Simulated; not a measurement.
# ZnH2 (model cell, started as CdI2 type): a soft mode frozen in, part 2 of 2

Which phase does ZnH2 (model cell, started as CdI2 type) fall into along its unstable mode, and how much energy does it gain?

DFT PBEsol, scalar-relativistic, plane waves, PAW.

So far, highest frequency on the path or at a solved wavevector (cm⁻¹): step 2 (response at finite wavevector) 1139. Also lowest frequency on the path (cm⁻¹): step 2 -28.1.

The structure was built from a prototype and need not be the compound's stable phase.

## Step 4: The mode frozen in, largest atomic shift 0.6 Å

The atoms are moved along the unstable eigenvector, the largest shift by 0.6 Å, with the cell fixed.

Contents of input.yaml:

```yaml
crystal:
  lattice:
    - [0.0, 0.0, 4.3124488897]
    - [4.1056420674, 2.3703935527, 0.0]
    - [0.0, 4.7407871056, 0.0]
  atoms:
    - { symbol: Zn, position: [0.1391320652, -9.567e-07, 9.567e-07] }
    - { symbol: Zn, position: [1.85e-08, 0.3333333333, 0.3333333333] }
    - { symbol: Zn, position: [-0.1391320837, 0.6666676234, 0.66666571] }
    - { symbol: H, position: [0.2281824345, -0.0031374564, 0.3396088238] }
    - { symbol: H, position: [0.2281833767, 0.3396088238, 0.6635292115] }
    - { symbol: H, position: [0.2281829056, 0.6635281773, 0.9968621923] }
    - { symbol: H, position: [0.7718166233, 0.3270578428, 1.0031371149] }
    - { symbol: H, position: [0.7718175655, 0.6698041218, 0.3270578428] }
    - { symbol: H, position: [0.7718170944, 0.0031381492, 0.6698048146] }
kpoints:
  mp_grid: { grid: [6, 6, 6] }
hamiltonian:
  xc: pbesol
scf:
  occupations: { method: gaussian, width: 0.02 }
output:
  forces: true
  stress: true
  eigenvalues: true
```

Run with:

```
$ dft run input.yaml --threads 4 --pin off --max-ram 7168MiB --backend cpu --events-out ev --progress --plain --runs-dir out
```

Numbers of over 12 decimals in the logs are rounded to 6 here.

The log of the run:

```text
[...]
k-point 0: bands = [... 17 lower, 2.6355, 2.6355, 2.8881, 2.8881, 6.0945, 6.6111, 7.1549, 11.2384, ... 4 higher]
  k-point 1: bands = [... 17 lower, 1.5423, 1.6867, 3.2599, 3.8919, 6.8492, 7.4053, 7.4732, 10.4726, ... 4 higher]
  k-point 2: bands = [... 17 lower, 0.6270, 2.1628, 3.0999, 4.2768, 7.8409, 7.9553, 9.1476, 10.2842, ... 4 higher]
  k-point 43: bands = [... 17 lower, -1.0421, 1.9634, 2.0374, 2.0374, 8.7950, 8.8215, 8.8215, 10.7797, ... 4 higher]
[key lines of the parts left out:]
SCF converged after 8 iterations
Free energy (F): -9934.245031 eV
Fermi energy:    5.185849 eV
P = ⅓ Tr σ = 1.1717 GPa (11.717 kbar)
```

Wall time 4.1 s (4 threads of Arm Neoverse N1, shared host); peak memory 0.41 GiB.

This step gave:

| Quantity | Value |
| --- | --- |
| pressure | 1.172 GPa |
| gap on the k-mesh | 1.818 eV |
| energy from the undistorted cell | -3.815 meV/atom |

The energy, extrapolated to zero smearing, is -3.81 meV/atom against the undistorted cell.

The run ends at a pressure of 1.17 GPa, with forces up to 0.28 eV/Å.

## Step 5: Energy along the mode, all amplitudes (two of the runs are shown above)

An imaginary frequency means negative curvature, so the energy should fall and then rise again as anharmonic terms take over.

Numbers from this step:

```yaml
depth_at_the_lowest_point_sampled: 3.815 meV/atom
largest_atomic_shift_at_that_point: 0.6 Å
```

The energy from the parent by largest atomic shift:

| largest atomic shift (Å) | energy from the parent (meV/atom) |
| --- | --- |
| 0.000 | 0 |
| 0.040 | -0.034 |
| 0.080 | -0.134 |
| 0.140 | -0.387 |
| 0.220 | -0.852 |
| 0.320 | -1.50 |
| 0.450 | -2.35 |
| 0.600 | -3.81 |

Displacement at unit largest shift by atom:

| atom | x (Å) | y (Å) | z (Å) | size |
| --- | --- | --- | --- | --- |
| Zn1 | 0.00 | 0.00 | 1.00 | 1.00 |
| Zn2 | 0.00 | 0.00 | 0.00 | 0.00 |
| Zn3 | 0.00 | 0.00 | -1.00 | 1.00 |
| H4 | -0.02 | 0.04 | 0.00 | 0.04 |
| H5 | 0.04 | 0.00 | 0.00 | 0.04 |
| H6 | -0.02 | -0.04 | 0.00 | 0.04 |
| H7 | -0.04 | 0.00 | 0.00 | 0.04 |
| H8 | 0.02 | -0.04 | 0.00 | 0.04 |
| H9 | 0.02 | 0.04 | 0.00 | 0.04 |

The lowest of the steps tried is the last one, at 0.6 Å, 3.81 meV/atom below the parent; the bottom of the well need not coincide with a step.

## Step 6: Relaxing from the distorted cell

Starting from the lowest point found, all atoms and the cell are let go, so that strain and other modes of the same symmetry can join in.

input.yaml: that of step 4 with these lines changed.

```diff
@@ -20,3 +20,3 @@
 scf:
-  occupations: { method: gaussian, width: 0.02 }
+  occupations: { method: fixed }
 output:
@@ -25 +25,6 @@
   eigenvalues: true
+relax:
+  adjacent_minimum: "off"
+  f_tol: 0.002
+  max_steps: 120
+  cell: { stress_tol: 0.03 }
```

The log of the run:

```text
[...]
Crystal: 9 atoms, lattice volume = 83.937 Å³
Basis set: ecut = 420 eV, 1629 PW (Γ), exchange–correlation on 60×64×64 points (8 copies of the dense FFT grid, shifted against one another)
Bands: 30, of which v1, the nominal top of the filled ones, is band 21 counted from 1 (20 counted from 0)
Symmetry: 6 space group operations
[...]
k-points: 44 of 216
[...]
SCF iter   1: F=—  HF=-9934.259627 eV  |F-HF|=—  |Δ(HF+E_count)|=         —  Δρ=1.02e-2  dr2=4.58e-2  ethr=1.77e-3  ⟨swp⟩=5.0  Hψ=5145  notcnv=0  defer=297
[...]
SCF iter   8: F=-9934.245031 eV  HF=-9934.245031 eV  |F-HF|=2.42e-9  |Δ(HF+E_count)|=   5.90e-8  Δρ=6.21e-6  dr2=3.14e-8  ethr=2.38e-10  ⟨swp⟩=10.1  Hψ=7584  notcnv=0
SCF 1 converged in 8 iterations: F = -9934.245031 eV  dr2 = 3.14e-8
[...]
relax step   1: F+E_penalty+E_count = -9934.24503085 eV  Δ(F+E_penalty+E_count) = +0.000e0 eV  max|allowed force component| = 2.421e-1 eV/Å  Δτ_max = 0.0000 Å  P = +1.172 GPa  Ω = 83.937 Å³  (8 SCF iters, dr2 threshold 1.00e-7 eV, accepted)
Crystal: 9 atoms, lattice volume = 82.877 Å³
Basis set: ecut = 420 eV, 1617 PW (Γ), exchange–correlation on 60×64×64 points (8 copies of the dense FFT grid, shifted against one another)
[...]
iter 1 solved again at ethr=1.59e-4 eV; its pass at ethr=3.10e-3 eV (dr2=6.70e-2 eV) is discarded
[...]
SCF iter   7: F=-9934.307644 eV  HF=-9934.307643 eV  |F-HF|=1.46e-7  |Δ(HF+E_count)|=   1.37e-6  Δρ=2.03e-5  dr2=3.56e-7  ethr=2.14e-9  ⟨swp⟩=10.7  Hψ=7970  notcnv=0
SCF 2 converged in 7 iterations: F = -9934.307644 eV  dr2 = 3.56e-7
relax step   2: F+E_penalty+E_count = -9934.30764357 eV  Δ(F+E_penalty+E_count) = -6.261e-2 eV  max|allowed force component| = 2.151e-1 eV/Å  Δτ_max = 0.1053 Å  P = -0.213 GPa  Ω = 82.877 Å³  energy of the carried Pulay correction = +1.320e-3 eV  (7 SCF iters, dr2 threshold 9.00e-7 eV, accepted)
Crystal: 9 atoms, lattice volume = 83.879 Å³
Basis set: ecut = 420 eV, 1641 PW (Γ), exchange–correlation on 60×64×64 points (8 copies of the dense FFT grid, shifted against one another)
[...]
SCF iter   5: F=-9934.321547 eV  HF=-9934.321547 eV  |F-HF|=1.73e-7  |Δ(HF+E_count)|=  6.75e-10  Δρ=1.54e-5  dr2=1.73e-7  ethr=2.14e-9  ⟨swp⟩=9.2  Hψ=7565  notcnv=0
SCF 3 converged in 5 iterations: F = -9934.321547 eV  dr2 = 1.73e-7
relax step   3: F+E_penalty+E_count = -9934.32154720 eV  Δ(F+E_penalty+E_count) = -1.390e-2 eV  max|allowed force component| = 2.058e-1 eV/Å  Δτ_max = 0.0225 Å  P = -0.159 GPa  Ω = 83.879 Å³  energy of the carried Pulay correction = +7.242e-5 eV  (5 SCF iters, dr2 threshold 9.00e-7 eV, accepted)
[... from here on, the SCF cycles and remarks between the steps are left out ...]
relax step   4: F+E_penalty+E_count = -9934.39324881 eV  Δ(F+E_penalty+E_count) = -7.170e-2 eV  max|allowed force component| = 1.609e-1 eV/Å  Δτ_max = 0.2000 Å  P = -0.428 GPa  Ω = 86.103 Å³  energy of the carried Pulay correction = -2.644e-3 eV  (7 SCF iters, dr2 threshold 9.00e-7 eV, accepted)
relax step   5: F+E_penalty+E_count = -9934.43459272 eV  Δ(F+E_penalty+E_count) = -4.134e-2 eV  max|allowed force component| = 1.714e-1 eV/Å  Δτ_max = 0.1957 Å  P = -1.440 GPa  Ω = 86.224 Å³  energy of the carried Pulay correction = -2.789e-3 eV  (7 SCF iters, dr2 threshold 9.00e-7 eV, accepted)
relax step   6: F+E_penalty+E_count = -9934.50318914 eV  Δ(F+E_penalty+E_count) = -6.860e-2 eV  max|allowed force component| = 1.048e-1 eV/Å  Δτ_max = 0.1679 Å  P = -0.395 GPa  Ω = 80.922 Å³  energy of the carried Pulay correction = +3.797e-3 eV  (7 SCF iters, dr2 threshold 9.00e-7 eV, accepted)
relax step   7: F+E_penalty+E_count = -9934.56968670 eV  Δ(F+E_penalty+E_count) = -6.650e-2 eV  max|allowed force component| = 1.907e-1 eV/Å  Δτ_max = 0.1951 Å  P = -0.087 GPa  Ω = 77.331 Å³  energy of the carried Pulay correction = +8.504e-3 eV  (7 SCF iters, dr2 threshold 6.86e-7 eV, accepted)
relax step   8: F+E_penalty+E_count = -9934.64680078 eV  Δ(F+E_penalty+E_count) = -7.711e-2 eV  max|allowed force component| = 1.897e-1 eV/Å  Δτ_max = 0.1932 Å  P = -0.123 GPa  Ω = 75.196 Å³  energy of the carried Pulay correction = +1.140e-2 eV  (7 SCF iters, dr2 threshold 9.00e-7 eV, accepted)
relax step   9: F+E_penalty+E_count = -9934.72903644 eV  Δ(F+E_penalty+E_count) = -8.224e-2 eV  max|allowed force component| = 9.622e-2 eV/Å  Δτ_max = 0.1956 Å  P = -0.719 GPa  Ω = 75.025 Å³  energy of the carried Pulay correction = +1.164e-2 eV  (7 SCF iters, dr2 threshold 9.00e-7 eV, accepted)
relax step  10: F+E_penalty+E_count = -9934.76889834 eV  Δ(F+E_penalty+E_count) = -3.986e-2 eV  max|allowed force component| = 4.187e-2 eV/Å  Δτ_max = 0.2000 Å  P = +0.824 GPa  Ω = 73.424 Å³  energy of the carried Pulay correction = +1.387e-2 eV  (7 SCF iters, dr2 threshold 9.00e-7 eV, accepted)
relax step  11: F+E_penalty+E_count = -9934.35286632 eV  Δ(F+E_penalty+E_count) = +4.160e-1 eV  max|allowed force component| = 5.985e-1 eV/Å  Δτ_max = 0.1971 Å  P = -2.371 GPa  Ω = 78.113 Å³  energy of the carried Pulay correction = +7.460e-3 eV  (8 SCF iters, dr2 threshold 9.00e-7 eV, rejected (line search))
relax step  12: F+E_penalty+E_count = -9934.77509839 eV  Δ(F+E_penalty+E_count) = -6.200e-3 eV  max|allowed force component| = 1.037e-2 eV/Å  Δτ_max = 0.0973 Å  P = -0.091 GPa  Ω = 74.251 Å³  energy of the carried Pulay correction = +1.271e-2 eV  (11 SCF iters, accepted)
relax step  13: F+E_penalty+E_count = -9934.77562091 eV  Δ(F+E_penalty+E_count) = -5.225e-4 eV  max|allowed force component| = 2.521e-3 eV/Å  Δτ_max = 0.0241 Å  P = +0.000 GPa  Ω = 74.170 Å³  energy of the carried Pulay correction = +1.282e-2 eV  (6 SCF iters, dr2 threshold 2.76e-8 eV, accepted)
relax step  14: F+E_penalty+E_count = -9934.77564123 eV  Δ(F+E_penalty+E_count) = -2.032e-5 eV  max|allowed force component| = 6.469e-4 eV/Å  Δτ_max = 0.0063 Å  P = +0.000 GPa  Ω = 74.171 Å³  energy of the carried Pulay correction = +1.282e-2 eV  (7 SCF iters, dr2 threshold 3.97e-10 eV, accepted)
relax step  15: F+E_penalty+E_count = -9934.77564617 eV  Δ(F+E_penalty+E_count) = -4.942e-6 eV  max|allowed force component| = 3.854e-4 eV/Å  Δτ_max = 0.0023 Å  P = +0.002 GPa  Ω = 74.168 Å³  energy of the carried Pulay correction = +1.283e-2 eV  (7 SCF iters, accepted)
relax step  16: F+E_penalty+E_count = -9934.76470449 eV  Δ(F+E_penalty+E_count) = +1.094e-2 eV  max|allowed force component| = 2.734e-4 eV/Å  Δτ_max = 0.0000 Å  P = -0.087 GPa  Ω = 74.168 Å³  stress off target by 9.92e-2 GPa  SCF on the basis re-selected at this cell (its energy is not comparable with the rows above)  (8 SCF iters)
relax step  17: F+E_penalty+E_count = -9934.76485257 eV  Δ(F+E_penalty+E_count) = -1.481e-4 eV  max|allowed force component| = 7.536e-4 eV/Å  Δτ_max = 0.0003 Å  P = -0.006 GPa  Ω = 74.089 Å³  energy of the carried Pulay correction = +1.235e-4 eV  (4 SCF iters, dr2 threshold 2.46e-8 eV, accepted)
[...]
SCF iter   6: F=-9934.764740 eV  HF=-9934.764740 eV  |F-HF|=3.27e-11  |Δ(HF+E_count)|=  1.09e-11  Δρ=2.00e-7  dr2=1.89e-11  ethr=1.00e-12  ⟨swp⟩=4.5  Hψ=4441  notcnv=0
SCF 18 converged in 6 iterations: F = -9934.764740 eV  dr2 = 1.89e-11
relax step  18: F+E_penalty+E_count = -9934.76473993 eV  Δ(F+E_penalty+E_count) = +1.126e-4 eV  max|allowed force component| = 7.620e-4 eV/Å  Δτ_max = 0.0000 Å  P = -0.007 GPa  Ω = 74.089 Å³  stress off target by 8.49e-3 GPa  SCF on the basis re-selected at this cell (its energy is not comparable with the rows above)  (6 SCF iters)
[...]
SCF converged after 6 iterations
Free energy (F): -9934.764740 eV
[...]
Internal energy: -9934.764740 eV  (E = F + TS)
E sigma→0 (E₀):  -9934.764740 eV
Fermi energy:    5.986190 eV
[...]
--- Forces (eV/Å), atoms counted from 1 ---
  atom   1  Zn     0.00000000    -0.00000000    -0.00002331
  atom   2  Zn     0.00000000     0.00000000    -0.00000000
  atom   3  Zn    -0.00000000     0.00000000     0.00002331
  atom   4  H      0.00023573     0.00010213    -0.00076198
  atom   5  H     -0.00002942    -0.00025522    -0.00076198
  atom   6  H     -0.00020632     0.00015308    -0.00076198
  atom   7  H      0.00002942     0.00025522     0.00076198
  atom   8  H     -0.00023573    -0.00010213     0.00076198
  atom   9  H      0.00020632    -0.00015308     0.00076198
  max |Σ_I F_I| component: 3.25e-19 eV/Å
--- Stress (GPa, compression-positive) ---
       -0.008488       0.000000      -0.000000
       -0.000000      -0.008488      -0.000000
       -0.000000      -0.000000      -0.004790
  P = ⅓ Tr σ = -0.0073 GPa (-0.073 kbar)
--- Band table (eV; the first three rows and the last of 44) ---
  k-point 0: bands = [... 17 lower, 4.0404, 4.0404, 4.2137, 4.2137, 5.9180, 8.0040, 10.8632, 13.6433, ... 5 higher]
  k-point 1: bands = [... 17 lower, 2.5738, 2.7860, 4.4974, 5.4222, 6.8709, 8.9910, 11.2241, 12.0186, ... 5 higher]
  k-point 2: bands = [... 17 lower, 1.7216, 3.5913, 4.2247, 5.7942, 8.2621, 10.3471, 11.4165, 11.7507, ... 5 higher]
  k-point 43: bands = [... 17 lower, 0.9477, 1.8151, 2.2725, 2.2725, 10.6034, 10.9984, 10.9984, 11.7782, ... 5 higher]
--- Relaxed structure (16 steps of the walk, 15 accepted, 2 SCFs on fresh bases) ---
  F+E_penalty+E_count = -9934.76473993 eV   max|allowed force component| = 7.620e-4 eV/Å   (the final SCF, on the basis selected at the relaxed cell)
  cell:  # Å, volume = 74.0886 Å³
    - [2.3688861147837713e-17, -1.3676770360499803e-17, 4.100260]
    - [3.955810, 2.283888, 1.5035228991970636e-17]
    - [5.5628123947245376e-11, 4.567775, -1.503522899133642e-17]
  atoms:
    - { symbol: Zn, position: [0.500005, -9.264836306749006e-18, -2.516687793370406e-17] }
    - { symbol: Zn, position: [2.6652185746827253e-17, 0.333333, 0.333333] }
    - { symbol: Zn, position: [-0.500005, 0.666667, 0.666667] }
    - { symbol: H, position: [0.250716, 0.00102625, 0.333334] }
    - { symbol: H, position: [0.250716, 0.333334, 0.665640] }
    - { symbol: H, position: [0.250716, 0.665640, 1.001026] }
    - { symbol: H, position: [0.749284, 0.333332, 1.001027] }
    - { symbol: H, position: [0.749284, 0.665640, 0.333332] }
    - { symbol: H, position: [0.749284, 0.00102713, 0.665640] }
```

Wall time 87 s (4 threads); peak memory 0.44 GiB.

Step by step:

| step | energy less that of the first step (eV) | largest force component (eV/Å) | pressure (GPa) | volume (Å³) |
| --- | --- | --- | --- | --- |
| 1 | 0.0000 | 0.2421 | 1.17 | 83.94 |
| 2 | -0.0626 | 0.2151 | -0.21 | 82.88 |
| 3 | -0.0765 | 0.2058 | -0.16 | 83.88 |
| 4 | -0.1482 | 0.1609 | -0.43 | 86.10 |
| 5 | -0.1896 | 0.1714 | -1.44 | 86.22 |
| 6 | -0.2582 | 0.1047 | -0.39 | 80.92 |
| 7 | -0.3247 | 0.1907 | -0.09 | 77.33 |
| 8 | -0.4018 | 0.1897 | -0.12 | 75.20 |
| 9 | -0.4840 | 0.0962 | -0.72 | 75.02 |
| 10 | -0.5239 | 0.0419 | 0.82 | 73.42 |
| 11 | -0.1078 | 0.5985 | -2.37 | 78.11 |
| 12 | -0.5301 | 0.0104 | -0.09 | 74.25 |
| 13 | -0.5306 | 0.0025 | 0.00 | 74.17 |
| 14 | -0.5306 | 0.0006 | 0.00 | 74.17 |
| 15 | -0.5306 | 0.0004 | 0.00 | 74.17 |
| 16* | -0.5197 | 0.0003 | -0.09 | 74.17 |
| 17 | -0.5198 | 0.0008 | -0.01 | 74.09 |
| 18* | -0.5197 | 0.0008 | -0.01 | 74.09 |

Relaxation steps marked * repeat the geometry before them on a plane-wave basis chosen anew for their cell, so energy and pressure can jump there. Relaxation step 11 was tried and not accepted.

Forces are held to the 6 operations that the run works with; a distortion that breaks them can't arise in this run.

| cell as run | before | after | change |
| --- | --- | --- | --- |
| a (Å) | 4.312 | 4.100 | -4.9 % |
| b (Å) | 4.741 | 4.568 | -3.6 % |
| c (Å) | 4.741 | 4.568 | -3.6 % |
| volume (Å³/atom) | 9.33 | 8.23 | -11.7 % |

The atoms that moved most (Å, as changes of fractional coordinates times the final cell):

| atom | dx | dy | dz | length |
| --- | --- | --- | --- | --- |
| Zn1 | 0.000 | 0.000 | 1.480 | 1.480 |
| Zn3 | 0.000 | 0.000 | -1.480 | 1.480 |
| H4 | 0.016 | -0.019 | 0.092 | 0.096 |
| H8 | -0.016 | 0.019 | -0.092 | 0.096 |
| H9 | -0.008 | -0.024 | -0.092 | 0.096 |
| H6 | 0.008 | 0.024 | 0.092 | 0.096 |
| H7 | 0.025 | 0.005 | -0.092 | 0.096 |
| H5 | -0.025 | -0.005 | 0.092 | 0.096 |

Final coordinates:

```cif
data_structure
_symmetry_space_group_name_H-M 'P 1'
_symmetry_Int_Tables_number 1
_cell_length_a 4.1003
_cell_length_b 4.5678
_cell_length_c 4.5678
_cell_angle_alpha 60.000
_cell_angle_beta 90.000
_cell_angle_gamma 90.000
_cell_volume 74.09
loop_
_atom_site_label
_atom_site_type_symbol
_atom_site_fract_x
_atom_site_fract_y
_atom_site_fract_z
_atom_site_occupancy
Zn1 Zn 0.50000 0.00000 0.00000 1
Zn2 Zn 0.00000 0.33333 0.33333 1
Zn3 Zn 0.50000 0.66667 0.66667 1
H4 H 0.25072 0.00103 0.33333 1
H5 H 0.25072 0.33333 0.66564 1
H6 H 0.25072 0.66564 0.00103 1
H7 H 0.74928 0.33333 0.00103 1
H8 H 0.74928 0.66564 0.33333 1
H9 H 0.74928 0.00103 0.66564 1
```

Numbers from this step:

| Property | Result |
| --- | --- |
| pressure | -0.007255 GPa |
| volume per atom | 8.232 Å³ |
| gap on the k-mesh | 0 eV |

The distorted start has space group P-3; the relaxation ends in P-31m.

## Step 7: The phases reached

The phases reached along the modes that were followed are set side by side.

Energies are those of the first relaxation, on the mesh of the frozen mode; space group, volume and gap are those of the last relaxation. Phases, by row:

| mode frozen in | space group | energy from parent (meV/atom) | volume (Å³/atom) | gap on mesh (eV) | lowest zone-centre optical mode (cm⁻¹) | largest shift (Å) |
| --- | --- | --- | --- | --- | --- | --- |
| parent | P-3m1 | 0 | 9.326 | 1.795 | – | – |
| q = (0.333, 0.333, 0), 28i cm⁻¹ | P-31m | -61.56 | 8.23 | 0 | – | 2.05 |

## Step 8: Results

* unstable mode of the parent: q = (0.333, 0.333, 0), 28i cm⁻¹
* depth at the lowest point sampled: 3.81 meV/atom
* largest atomic shift at that point: 0.6 Å
* space group reached (within 0.01 Å): P-31m
* energy gained over the parent (first relaxation, on the mesh of the frozen mode): 61.6 meV/atom
* volume per atom, phase reached: 8.23 Å³

In words: Along this mode the structure falls into P-31m, 61.6 meV/atom below the parent. At the parent's cell the well is 3.815 meV/atom deep on the steps tried, with its lowest point at a shift of 0.6 Å. That is the last step tried, so the steps alone don't bracket the bottom of the well. Relaxing atoms and cell changes the gain by +57.75 meV/atom against the lowest step (energies at zero smearing). Most of the total comes from this relaxation. The modes of the phase reached were not computed on this path. Each path keeps the symmetry of its pattern, so a lower phase may lie along a pattern not tried. The q mesh stands for a supercell only 8.2 Å across, so branches between the solved wavevectors are rough. The program warns that the interpolation holds no quadrupole term, so branches close to Γ can be off in this crystal. The volume moved by more than a tenth on the k mesh of the start, so the energy gain is rough. The starting cell was built on a prototype and not taken from a measurement, so the phase need not exist.

[Logs are printed without paths, hosts, clocks, repeated set-up lines and the standing remarks that a program may print on its own settings, such as how far it seeks lower states.]

[Hosts, paths, dates, database ids (printed as entryN), source tags and the programs' standing remarks are cut or masked in the printed files.]
